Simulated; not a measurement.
## How fast states decay through RbGaSO

Aim: relax a made-up compound, RbGaSO, and see how good a tunnel barrier it would be. It is built by putting S for part of the O in the RbGaO2 structure of space group Fd-3m, with the volume rescaled by atomic radii. The parent structure comes from the Materials Project.

Main program and level: unnamed code; PBE DFT, plane waves, PAW files, in the first sound run; inputs show where later runs differ.

The structure was built from a prototype and need not be the compound's stable phase.

**1. Starting point**

The structure is orthorhombic, space group Imma (No. 74). Conventional cell: a = 6.130 Å, b = 6.130 Å, c = 8.669 Å, α = 90.00°, β = 90.00°, γ = 90.00°. Nearest to Rb lie 6 S at 3.59 Å and 6 O at 3.59 Å and 4 Rb at 3.75 Å and 4 Ga at 3.75 Å. Nearest to Ga lie 2 O at 1.88 Å and 2 S at 1.88 Å. Nearest to O lie 2 Ga at 1.88 Å and 6 Rb at 3.59 Å. S has 2 Ga at 1.88 Å and 6 Rb at 3.59 Å nearest. It derives from RbGaO2. S for part of the O in the RbGaO2 structure of space group Fd-3m. Farther neighbours and most contacts between anions are not listed.

Structure file:

```cif
data_structure
_symmetry_space_group_name_H-M 'Imma'
_symmetry_Int_Tables_number 74
_cell_length_a 6.1297
_cell_length_b 6.1297
_cell_length_c 8.6687
_cell_angle_alpha 90.000
_cell_angle_beta 90.000
_cell_angle_gamma 90.000
_cell_volume 325.71
loop_
_atom_site_label
_atom_site_type_symbol
_atom_site_symmetry_multiplicity
_atom_site_Wyckoff_symbol
_atom_site_fract_x
_atom_site_fract_y
_atom_site_fract_z
_atom_site_occupancy
Rb1 Rb 4 e 0.50000 0.75000 0.12500 1
Ga1 Ga 4 e 0.00000 0.75000 0.87500 1
O1 O 4 c 0.75000 0.75000 0.75000 1
S1 S 4 a 0.00000 0.00000 0.00000 1
```

**2. Cell and atoms at rest**

The substituted atoms don't fit the parent's cell, so cell and atoms relax together. A small smearing keeps the run stable in case the gap closes on the way.

Input file input.yaml:

```yaml
crystal:
  lattice:
    - [0.0, 4.3343585088, 4.3343585088]
    - [4.3343585088, 0.0, 4.3343585088]
    - [4.3343585088, 4.3343585088, 0.0]
  atoms:
    - { symbol: Rb, position: [0.5, 0.5, 0.5] }
    - { symbol: Rb, position: [0.75, 0.75, 0.75] }
    - { symbol: Ga, position: [0.25, 0.25, 0.25] }
    - { symbol: Ga, position: [0.0, 0.0, 0.0] }
    - { symbol: O, position: [0.125, 0.125, 0.125] }
    - { symbol: S, position: [0.625, 0.125, 0.125] }
    - { symbol: S, position: [0.125, 0.625, 0.125] }
    - { symbol: O, position: [0.125, 0.125, 0.625] }
kpoints:
  mp_grid: { grid: [4, 4, 4] }
scf:
  occupations: { method: gaussian, width: 0.03 }
hamiltonian:
  xc: pbe
output:
  forces: true
  stress: true
relax:
  f_tol: 0.02
  max_steps: 60
  cell: {}
```

Run with:

```bash
> dft run input.yaml --threads 2 --pin off --max-ram 4096MiB --backend cpu --events-out ev --progress --plain --runs-dir out
```

Numbers of over 12 decimals in the logs are rounded to 6 here.

The program printed:

```text
Engine: dft, aarch64-unknown-linux-gnu
Pseudopotentials: kind: paw
Pseudopotential: Rb, paw, valence charge 9, recommended cutoff 420 eV (normal), Rb.paw
Pseudopotential: Ga, paw, valence charge 13, recommended cutoff 420 eV (normal), Ga.paw
Pseudopotential: O, paw, valence charge 6, recommended cutoff 420 eV (normal), O.paw
Pseudopotential: S, paw, valence charge 6, recommended cutoff 420 eV (normal), S.paw
Functional definition: PBE
  parameter kappa = 0.804
  parameter beta = 0.066725
  exchange = pbe_x(kappa = kappa, mu = beta*pi^2/3)
  correlation = pbe_c(beta = beta)
Crystal: 8 atoms, lattice volume = 162.856 Å³
Basis set: ecut = 420 eV, 3143 PW (Γ), exchange–correlation on 90×90×90 points (8 copies of the dense FFT grid, shifted against one another)
Bands: 42, of which v1, the nominal top of the filled ones, is band 34 counted from 1 (33 counted from 0)
Symmetry: 8 space group operations
Space group: Imma (ITA 74), of the structure as read, at distance tolerance 5.5e-5 Å
k-points: 18 of 64
Non-local potential: Rb, projectors of the file, l = 0: 3, l = 1: 2, l = 2: 2
Non-local potential: Ga, projectors of the file, l = 0: 2, l = 1: 2, l = 2: 3, l = 3: 1
Non-local potential: O, projectors of the file, l = 0: 2, l = 1: 2, l = 2: 1
Non-local potential: S, projectors of the file, l = 0: 2, l = 1: 2, l = 2: 2
PAW form: soft (Blöchl's): semilocal exchange-correlation on the pseudo side does not see the compensation charge
PAW one-centre angular grid: Rb, 110 points (default); XC on 64 Gauss nodes
PAW one-centre angular grid: Ga, 590 points (default); XC on 64 Gauss nodes
PAW one-centre angular grid: O, 110 points (default); XC on 64 Gauss nodes
PAW one-centre angular grid: S, 110 points (default); XC on 64 Gauss nodes
Initial density: superposition of atomic densities (neutral atoms: chi_scale 0, normalization atom), corrected by the library's trained network
Initial wavefunctions: pseudopotential atomic-orbital guess
Functional: x = pbe(κ = 0.804, μ = 0.219515), c = pbe(β = 0.066725)
SCF iter   1: F=—  HF=-17038.394888 eV  |F-HF|=—  |Δ(HF+E_count)|=         —  Δρ=2.04e-3  dr2=2.45e-3  ethr=1.77e-3  ⟨swp⟩=7.9  Hψ=3711  notcnv=0  defer=2
preconditioner: auto → Resta (q_TF=auto, 2.359 Å⁻¹)  ε∞=3.5  [insulator: Δε(μ)=2.503 eV  Ē_g=14.727 eV  σ=0.030 eV  W_gap=1.00  n_scr=26 (ndim 8)  ℏωp=23.3 eV  f_vac=0.038  D(μ)=0.00/eV (n_scr^D=0)  ε∞_Penn≈3.5]
SCF iter   2: F=—  HF=-17038.388294 eV  |F-HF|=—  |Δ(HF+E_count)|=   6.59e-3  Δρ=1.10e-3  dr2=8.12e-4  ethr=3.61e-6  ⟨swp⟩=2.2  Hψ=1551  notcnv=0  defer=28
SCF iter   3: F=—  HF=-17038.388768 eV  |F-HF|=—  |Δ(HF+E_count)|=   4.74e-4  Δρ=4.98e-4  dr2=2.52e-4  ethr=1.19e-6  ⟨swp⟩=2.0  Hψ=1276  notcnv=0  defer=28
SCF iter   4: F=—  HF=-17038.388924 eV  |F-HF|=—  |Δ(HF+E_count)|=   1.56e-4  Δρ=1.12e-4  dr2=1.92e-5  ethr=3.70e-7  ⟨swp⟩=2.0  Hψ=1276  notcnv=0  defer=28
SCF iter   5: F=—  HF=-17038.389024 eV  |F-HF|=—  |Δ(HF+E_count)|=   1.01e-4  Δρ=5.07e-5  dr2=4.17e-6  ethr=2.82e-8  ⟨swp⟩=2.0  Hψ=1281  notcnv=0  defer=28
SCF iter   6: F=—  HF=-17038.389027 eV  |F-HF|=—  |Δ(HF+E_count)|=   3.02e-6  Δρ=1.62e-5  dr2=4.73e-7  ethr=6.13e-9  ⟨swp⟩=2.0  Hψ=1280  notcnv=0  defer=28
SCF iter   7: F=-17038.389028 eV  HF=-17038.389028 eV  |F-HF|=4.01e-8  |Δ(HF+E_count)|=   2.32e-7  Δρ=5.04e-6  dr2=4.24e-8  ethr=1.47e-10  ⟨swp⟩=5.0  Hψ=2834  notcnv=0
SCF 1 converged in 7 iterations: F = -17038.389028 eV  dr2 = 4.24e-8
  greatest PAW one-centre occupation: 0.996 electrons in one spin orbital (limit 2), on the Ga atom at site 3 (counted from 0), in its partial waves of l = 2
relax step   1: F+E_penalty+E_count = -17038.38902771 eV  Δ(F+E_penalty+E_count) = +0.000e0 eV  max|allowed force component| = 1.045e1 eV/Å  Δτ_max = 0.0000 Å  P = +24.465 GPa  Ω = 162.856 Å³  (7 SCF iters, dr2 threshold 1.00e-7 eV, accepted)
Crystal: 8 atoms, lattice volume = 176.736 Å³
Basis set: ecut = 420 eV, 3479 PW (Γ), exchange–correlation on 90×90×90 points (8 copies of the dense FFT grid, shifted against one another)
Initial density: handed on by an earlier stage of this run
Initial wavefunctions: those handed on with the density
iter 1 solved again at ethr=3.73e-4 eV; its pass at ethr=3.10e-3 eV (dr2=2.54e-1 eV) is discarded
SCF iter   1: F=—  HF=-17042.533961 eV  |F-HF|=—  |Δ(HF+E_count)|=         —  Δρ=1.75e-2  dr2=2.55e-1  ethr=3.73e-4  ⟨swp⟩=1.4  Hψ=4334  notcnv=0
preconditioner: auto → Resta (q_TF=auto, 2.327 Å⁻¹)  ε∞=3.4  [insulator: Δε(μ)=2.003 eV  Ē_g=14.468 eV  σ=0.030 eV  W_gap=1.00  n_scr=34 (ndim 8)  ℏωp=22.3 eV  f_vac=0.060  D(μ)=0.00/eV (n_scr^D=0)  ε∞_Penn≈3.4]
SCF iter   2: F=—  HF=-17042.469723 eV  |F-HF|=—  |Δ(HF+E_count)|=   6.42e-2  Δρ=7.80e-3  dr2=5.07e-2  ethr=3.73e-4  ⟨swp⟩=3.7  Hψ=1451  notcnv=0
SCF iter   3: F=—  HF=-17042.461053 eV  |F-HF|=—  |Δ(HF+E_count)|=   8.67e-3  Δρ=3.21e-3  dr2=1.36e-2  ethr=7.45e-5  ⟨swp⟩=3.5  Hψ=1626  notcnv=0  defer=24
SCF iter   4: F=—  HF=-17042.458894 eV  |F-HF|=—  |Δ(HF+E_count)|=   2.16e-3  Δρ=6.04e-4  dr2=1.50e-3  ethr=2.00e-5  ⟨swp⟩=2.0  Hψ=1427  notcnv=0  defer=30
SCF iter   5: F=—  HF=-17042.459166 eV  |F-HF|=—  |Δ(HF+E_count)|=   2.72e-4  Δρ=4.55e-4  dr2=3.26e-4  ethr=2.21e-6  ⟨swp⟩=2.0  Hψ=1259  notcnv=0  defer=30
SCF iter   6: F=—  HF=-17042.459150 eV  |F-HF|=—  |Δ(HF+E_count)|=   1.59e-5  Δρ=9.99e-5  dr2=2.46e-5  ethr=4.79e-7  ⟨swp⟩=2.0  Hψ=1293  notcnv=0  defer=30
SCF iter   7: F=—  HF=-17042.459162 eV  |F-HF|=—  |Δ(HF+E_count)|=   1.18e-5  Δρ=4.12e-5  dr2=4.25e-6  ethr=3.62e-8  ⟨swp⟩=2.0  Hψ=1261  notcnv=0  defer=30
SCF iter   8: F=-17042.459167 eV  HF=-17042.459166 eV  |F-HF|=2.05e-7  |Δ(HF+E_count)|=   4.74e-6  Δρ=8.62e-6  dr2=1.69e-7  ethr=1.18e-9  ⟨swp⟩=5.0  Hψ=3058  notcnv=0
SCF 2 converged in 8 iterations: F = -17042.459167 eV  dr2 = 1.69e-7
relax step   2: F+E_penalty+E_count = -17042.45916653 eV  Δ(F+E_penalty+E_count) = -4.070e0 eV  max|allowed force component| = 4.169e0 eV/Å  Δτ_max = 0.1296 Å  P = +11.046 GPa  Ω = 176.736 Å³  energy of the carried Pulay correction = -1.541e-2 eV  (8 SCF iters, dr2 threshold 8.00e-7 eV, accepted)
Crystal: 8 atoms, lattice volume = 190.029 Å³
Basis set: ecut = 420 eV, 3695 PW (Γ), exchange–correlation on 90×90×90 points (8 copies of the dense FFT grid, shifted against one another)
iter 1 solved again at ethr=1.32e-4 eV; its pass at ethr=3.10e-3 eV (dr2=8.98e-2 eV) is discarded
SCF iter   1: F=—  HF=-17043.944406 eV  |F-HF|=—  |Δ(HF+E_count)|=         —  Δρ=8.92e-3  dr2=9.15e-2  ethr=1.32e-4  ⟨swp⟩=2.5  Hψ=4980  notcnv=0
[...]
relax step   6: F+E_penalty+E_count = -17044.32473059 eV  Δ(F+E_penalty+E_count) = -1.187e-2 eV  max|allowed force component| = 6.535e-2 eV/Å  Δτ_max = 0.0689 Å  P = -0.446 GPa  Ω = 204.553 Å³  energy of the carried Pulay correction = -4.282e-2 eV  (7 SCF iters, dr2 threshold 6.62e-7 eV, accepted)
relax step   7: F+E_penalty+E_count = -17044.33411284 eV  Δ(F+E_penalty+E_count) = -9.382e-3 eV  max|allowed force component| = 1.096e-1 eV/Å  Δτ_max = 0.0840 Å  P = -0.080 GPa  Ω = 203.787 Å³  energy of the carried Pulay correction = -4.212e-2 eV  (7 SCF iters, dr2 threshold 8.00e-7 eV, accepted)
relax step   8: F+E_penalty+E_count = -17044.33582089 eV  Δ(F+E_penalty+E_count) = -1.708e-3 eV  max|allowed force component| = 3.122e-2 eV/Å  Δτ_max = 0.0104 Å  P = +0.032 GPa  Ω = 203.197 Å³  energy of the carried Pulay correction = -4.158e-2 eV  (5 SCF iters, dr2 threshold 7.51e-7 eV, accepted)
relax step   9: F+E_penalty+E_count = -17044.33581779 eV  Δ(F+E_penalty+E_count) = +3.100e-6 eV  max|allowed force component| = 1.536e-3 eV/Å  Δτ_max = 0.0087 Å  P = -0.002 GPa  Ω = 203.373 Å³  energy of the carried Pulay correction = -4.174e-2 eV  (6 SCF iters, dr2 threshold 6.09e-8 eV, accepted)
relax step  10: F+E_penalty+E_count = -17044.57541659 eV  Δ(F+E_penalty+E_count) = -2.396e-1 eV  max|allowed force component| = 9.133e-3 eV/Å  Δτ_max = 0.0000 Å  P = +1.318 GPa  Ω = 203.373 Å³  stress off target by 2.59e0 GPa  SCF on the basis re-selected at this cell (its energy is not comparable with the rows above)  (9 SCF iters)
relax step  11: F+E_penalty+E_count = -17044.62443365 eV  Δ(F+E_penalty+E_count) = -4.902e-2 eV  max|allowed force component| = 5.191e-2 eV/Å  Δτ_max = 0.0676 Å  P = +0.427 GPa  Ω = 207.664 Å³  energy of the carried Pulay correction = -4.643e-3 eV  (6 SCF iters, dr2 threshold 8.00e-7 eV, accepted)
relax step  12: F+E_penalty+E_count = -17044.62755896 eV  Δ(F+E_penalty+E_count) = -3.125e-3 eV  max|allowed force component| = 4.764e-3 eV/Å  Δτ_max = 0.0273 Å  P = +0.001 GPa  Ω = 209.455 Å³  energy of the carried Pulay correction = -6.679e-3 eV  (6 SCF iters, dr2 threshold 8.00e-7 eV, accepted)
relax step  13: F+E_penalty+E_count = -17044.62769498 eV  Δ(F+E_penalty+E_count) = -1.360e-4 eV  max|allowed force component| = 2.832e-3 eV/Å  Δτ_max = 0.0019 Å  P = -0.018 GPa  Ω = 209.467 Å³  energy of the carried Pulay correction = -6.702e-3 eV  (6 SCF iters, dr2 threshold 7.51e-9 eV, accepted)
relax step  14: F+E_penalty+E_count = -17044.62789552 eV  Δ(F+E_penalty+E_count) = -2.005e-4 eV  max|allowed force component| = 5.058e-4 eV/Å  Δτ_max = 0.0047 Å  P = -0.008 GPa  Ω = 209.341 Å³  energy of the carried Pulay correction = -6.565e-3 eV  (8 SCF iters, accepted)
relax step  15: F+E_penalty+E_count = -17044.63742198 eV  Δ(F+E_penalty+E_count) = -9.526e-3 eV  max|allowed force component| = 7.162e-4 eV/Å  Δτ_max = 0.0000 Å  P = +0.017 GPa  Ω = 209.341 Å³  stress off target by 1.01e-1 GPa  SCF on the basis re-selected at this cell (its energy is not comparable with the rows above)  (8 SCF iters)
relax step  16: F+E_penalty+E_count = -17044.63770404 eV  Δ(F+E_penalty+E_count) = -2.821e-4 eV  max|allowed force component| = 1.082e-3 eV/Å  Δτ_max = 0.0036 Å  P = +0.012 GPa  Ω = 209.309 Å³  energy of the carried Pulay correction = -1.854e-5 eV  (6 SCF iters, dr2 threshold 2.55e-8 eV, accepted)
iter 1 solved again at ethr=9.99e-9 eV; its pass at ethr=3.10e-3 eV (dr2=6.79e-6 eV) is discarded
SCF iter   1: F=—  HF=-17044.637203 eV  |F-HF|=—  |Δ(HF+E_count)|=         —  Δρ=7.57e-5  dr2=2.92e-7  ethr=9.99e-9  ⟨swp⟩=4.1  Hψ=6226  notcnv=0
preconditioner: auto → Resta (q_TF=auto, 2.262 Å⁻¹)  ε∞=3.2  [insulator: Δε(μ)=1.099 eV  Ē_g=13.996 eV  σ=0.030 eV  W_gap=1.00  n_scr=42 (ndim 8)  ℏωp=20.5 eV  f_vac=0.153  D(μ)=0.00/eV (n_scr^D=0)  ε∞_Penn≈3.2]
SCF iter   2: F=—  HF=-17044.637611 eV  |F-HF|=—  |Δ(HF+E_count)|=   4.08e-4  Δρ=3.82e-5  dr2=7.42e-8  ethr=4.29e-10  ⟨swp⟩=2.0  Hψ=1116  notcnv=0
SCF iter   3: F=—  HF=-17044.637763 eV  |F-HF|=—  |Δ(HF+E_count)|=   1.52e-4  Δρ=3.07e-6  dr2=3.45e-9  ethr=1.09e-10  ⟨swp⟩=2.0  Hψ=1360  notcnv=0
SCF iter   4: F=—  HF=-17044.637764 eV  |F-HF|=—  |Δ(HF+E_count)|=   7.22e-7  Δρ=3.99e-7  dr2=4.62e-10  ethr=5.08e-12  ⟨swp⟩=2.0  Hψ=1331  notcnv=0
SCF iter   5: F=—  HF=-17044.637764 eV  |F-HF|=—  |Δ(HF+E_count)|=  9.50e-10  Δρ=1.67e-7  dr2=1.21e-10  ethr=1.00e-12  ⟨swp⟩=5.0  Hψ=2815  notcnv=0
SCF iter   6: F=-17044.637764 eV  HF=-17044.637764 eV  |F-HF|=1.09e-11  |Δ(HF+E_count)|=  2.47e-10  Δρ=7.38e-8  dr2=1.84e-11  ethr=1.00e-12  ⟨swp⟩=4.0  Hψ=2385  notcnv=0
SCF 17 converged in 6 iterations: F = -17044.637764 eV  dr2 = 1.84e-11
relax step  17: F+E_penalty+E_count = -17044.63776397 eV  Δ(F+E_penalty+E_count) = -5.994e-5 eV  max|allowed force component| = 1.142e-3 eV/Å  Δτ_max = 0.0000 Å  P = +0.012 GPa  Ω = 209.309 Å³  stress off target by 2.53e-2 GPa  SCF on the basis re-selected at this cell (its energy is not comparable with the rows above)  (6 SCF iters)
basis re-selected at this cell: Δ(F+E_penalty+E_count) = -5.994e-5 eV, ΔP = +0.000 GPa vs the last step (what re-selecting the basis moved, of the pressure what is left beyond the Pulay correction that the steps carried, after the strain that the cell walked since its last selection, with what the two solves' SCF thresholds leave and, on support functions, any second-order correction that the steps lacked; it is no m [...]
SCF converged after 6 iterations
Free energy (F): -17044.637764 eV
Harris-Foulkes:  -17044.637764 eV  (|F-HF|=1.09e-11)
Internal energy: -17044.637764 eV  (E = F + TS)
E sigma→0 (E₀):  -17044.637764 eV
Fermi energy:    4.056449 eV
--- Per-component energies (eV) ---
  E_band       = -432.230328
  E_kinetic    = 1179.298815
  E_local      = -8190.810268  (includes V_loc(G=0)·N_el)
  E_nonlocal   = 1360.043595
  E_hartree    = 3484.476386
  E_xc         = -738.440221
  E_vxc        = -749.840065  (∫ρ·V_xc dr)
  E_paw        = -10743.797844  (= ΣΔE_a)
  E_vpaw       = -999.879921  (= ΣTr[D̂ρ^β])
  E_aug_tail   = 0.004584  (compensation charges beyond the density's cutoff)
  E_ewald      = -3395.412813
  E_smearing   = -0.000000  (= −TS)
  E_closure    = -0.000000  (closes the sum)
  Σ components = -17044.637764   (vs F -17044.637764, Δ=0.00e0)
--- Forces (eV/Å), atoms counted from 1 ---
  atom   1  Rb     0.00000000    -0.00000000     0.00027465
  atom   2  Rb     0.00000000     0.00000000    -0.00027465
  atom   3  Ga     0.00000000    -0.00000000     0.00114175
  atom   4  Ga     0.00000000     0.00000000    -0.00114175
  atom   5  O      0.00000000     0.00000000    -0.00000000
  atom   6  S     -0.00000000     0.00000000     0.00000000
  atom   7  S      0.00000000    -0.00000000     0.00000000
  atom   8  O     -0.00000000     0.00000000    -0.00000000
  max |Σ_I F_I| component: 3.47e-18 eV/Å
--- Stress (GPa, compression-positive) ---
        0.016914      -0.008409      -0.000000
       -0.008409       0.016914       0.000000
       -0.000000       0.000000       0.002822
  P = ⅓ Tr σ = 0.0122 GPa (0.122 kbar)
--- Relaxed structure (14 steps of the walk, 14 accepted, 3 SCFs on fresh bases) ---
  F+E_penalty+E_count = -17044.63776397 eV   max|allowed force component| = 1.142e-3 eV/Å   (the final SCF, on the basis selected at the relaxed cell)
  cell:  # Å, volume = 209.3091 Å³
    - [-0.520156, 4.801360, 4.593639]
    - [4.801360, -0.520156, 4.593639]
    - [4.281204, 4.281204, 0]
  atoms:
    - { symbol: Rb, position: [0.456440, 0.456440, 0.543560] }
    - { symbol: Rb, position: [0.793560, 0.793560, 0.706440] }
    - { symbol: Ga, position: [0.229733, 0.229733, 0.270267] }
    - { symbol: Ga, position: [0.020267, 0.020267, -0.020267] }
    - { symbol: O, position: [0.125000, 0.125000, 0.125000] }
    - { symbol: S, position: [0.625, 0.125000, 0.125] }
    - { symbol: S, position: [0.125000, 0.625, 0.125] }
    - { symbol: O, position: [0.125000, 0.125000, 0.625] }
```

It took 77 s on 2 threads of Arm Neoverse V1, shared host; peak memory 0.51 GiB; 2.5 min of CPU time.

The steps of the relaxation:

```csv
step,energy less that of the first step (eV),largest force component (eV/Å),pressure (GPa),volume (Å³)
1,0.0000,10.4482,24.46,162.86
2,-4.0701,4.1685,11.05,176.74
3,-5.5342,1.2489,4.23,190.03
4,-5.8754,0.5078,1.07,199.00
5,-5.9238,0.1029,0.24,202.33
6,-5.9357,0.0654,-0.45,204.55
7,-5.9451,0.1096,-0.08,203.79
8,-5.9468,0.0312,0.03,203.20
9,-5.9468,0.0015,0.00,203.37
10*,-6.1864,0.0091,1.32,203.37
11,-6.2354,0.0519,0.43,207.66
12,-6.2385,0.0048,0.00,209.45
13,-6.2387,0.0028,-0.02,209.47
14,-6.2389,0.0005,-0.01,209.34
15*,-6.2484,0.0007,0.02,209.34
16,-6.2487,0.0011,0.01,209.31
17*,-6.2487,0.0011,0.01,209.31
```

Relaxation steps marked * repeat the geometry before them on a plane-wave basis chosen anew for their cell, so energy and pressure can jump there.

Forces are held to the 8 operations that the run works with; a distortion that breaks them can't arise in this run.

```
     cell as run  before  after   change
           a (Å)   6.130  6.665   +8.7 %
           b (Å)   6.130  6.665   +8.7 %
           c (Å)   6.130  6.055   -1.2 %
           α (°)   60.00  62.99   +5.0 %
           β (°)   60.00  62.99   +5.0 %
           γ (°)   60.00  68.74  +14.6 %
volume (Å³/atom)   20.36  26.16  +28.5 %
```

The atoms that moved most (Å, as changes of fractional coordinates times the final cell):

| atom | dx | dy | dz | length |
| --- | --- | --- | --- | --- |
| Rb1 | 0.000 | 0.000 | -0.400 | 0.400 |
| Rb2 | 0.000 | 0.000 | 0.400 | 0.400 |
| Ga3 | 0.000 | 0.000 | -0.186 | 0.186 |
| Ga4 | 0.000 | 0.000 | 0.186 | 0.186 |

Numbers from this step:

| Quantity | Value |
| --- | --- |
| free energy | -17044.6378 eV |
| Fermi energy | 4.056 eV |
| pressure | 0.01222 GPa |

The largest force component on a free atom ends at 0.0011 eV/Å.

**3. Band edges**

The energy window and the wavevectors of the next steps follow from the band edges, so these are searched first, off the mesh as well.

Input file input.yaml:

```yaml
crystal:
  lattice:
    - [-0.5201564948, 4.801360274, 4.5936391696]
    - [4.801360274, -0.5201564948, 4.5936391696]
    - [4.2812037792, 4.2812037792, 0.0]
  atoms:
    - { symbol: Rb, position: [0.4564398344, 0.4564398344, 0.5435601656] }
    - { symbol: Rb, position: [0.7935601656, 0.7935601656, 0.7064398344] }
    - { symbol: Ga, position: [0.2297330686, 0.2297330686, 0.2702669314] }
    - { symbol: Ga, position: [0.0202669314, 0.0202669314, -0.0202669314] }
    - { symbol: O, position: [0.125, 0.125, 0.125] }
    - { symbol: S, position: [0.625, 0.125, 0.125] }
    - { symbol: S, position: [0.125, 0.625, 0.125] }
    - { symbol: O, position: [0.125, 0.125, 0.625] }
kpoints:
  mp_grid: { grid: [6, 6, 6] }
  band_path: { path: [VBM, CBM], npoints: 30 }
scf:
  occupations: { method: fixed }
hamiltonian:
  xc: pbe
output:
  eigenvalues: true
  write_potential: true
  write_density: true
  volumetric_format: npy
```

The program printed:

```text
[...]
Crystal: 8 atoms, lattice volume = 209.309 Å³
Basis set: ecut = 420 eV, 4065 PW (Γ)
Bands: 42, of which v1, the nominal top of the filled ones, is band 34 counted from 1 (33 counted from 0)
Symmetry: 8 space group operations
[...]
k-points: 46 of 216
[...]
SCF iter   1: F=—  HF=-17044.639017 eV  |F-HF|=—  |Δ(HF+E_count)|=         —  Δρ=1.53e-3  dr2=2.48e-3  ethr=1.77e-3  ⟨swp⟩=4.9  Hψ=7428  notcnv=0  defer=261
[...]
SCF iter   7: F=-17044.640639 eV  HF=-17044.640639 eV  |F-HF|=9.59e-9  |Δ(HF+E_count)|=   4.79e-8  Δρ=2.37e-6  dr2=1.85e-8  ethr=1.47e-10  ⟨swp⟩=11.7  Hψ=8123  notcnv=0
SCF 1 converged in 7 iterations: F = -17044.640639 eV  dr2 = 1.85e-8
[...]
NSCF: frozen V_eff on 46 k-points
[...]
SCF converged after 7 iterations
Free energy (F): -17044.640639 eV
[...]
Internal energy: -17044.640639 eV  (E = F + TS)
E sigma→0 (E₀):  -17044.640639 eV
Fermi energy:    3.506189 eV
[...]
--- Band table (eV; the first three rows and the last of 46) ---
  k-point 0: bands = [... 30 lower, 3.0244, 3.1774, 3.2381, 3.5062, 4.6064, 6.3519, 8.2304, 8.2583, ... 4 higher]
  k-point 1: bands = [... 30 lower, 2.9138, 3.0692, 3.2193, 3.4869, 5.0246, 6.6994, 8.3818, 8.5092, ... 4 higher]
  k-point 2: bands = [... 30 lower, 2.6307, 2.9697, 3.2349, 3.4684, 5.5813, 7.4824, 8.3993, 8.7739, ... 4 higher]
  k-point 45: bands = [... 30 lower, 2.4685, 2.5499, 2.7804, 3.5055, 6.9456, 7.9837, 8.8208, 9.1019, ... 4 higher]
```

Run time: 33 s. Hardware: 2 threads; peak memory 0.61 GiB.

This step gave:

- free energy: -17044.6406 eV
- Fermi energy: 3.506 eV
- gap on the k-mesh: 1.100 eV
- gap on path: 1.100 eV, by band count; negative where bands overlap
- direct gap on path: 1.100 eV
- edge places on path: 0, 0 1/A along the path

Levels at VBM (eV): -7.69, -3.97, -3.72, -3.67, -1.61, -1.46, -1.08, -0.61, -0.48, -0.33, -0.27, 0.00, 1.10, 2.85, 4.72, 4.75, 5.42, 6.00, 6.33, 6.42.

The searched edges give 1.10 eV, as on the mesh.

(Part 1 of 3 ends here.)

[Logs are printed without paths, hosts, clocks, repeated set-up lines and the standing remarks that a program may print on its own settings, such as how far it seeks lower states.]

[Hosts, paths, dates, database ids (printed as entryN), source tags and the programs' standing remarks are cut or masked in the printed files.]
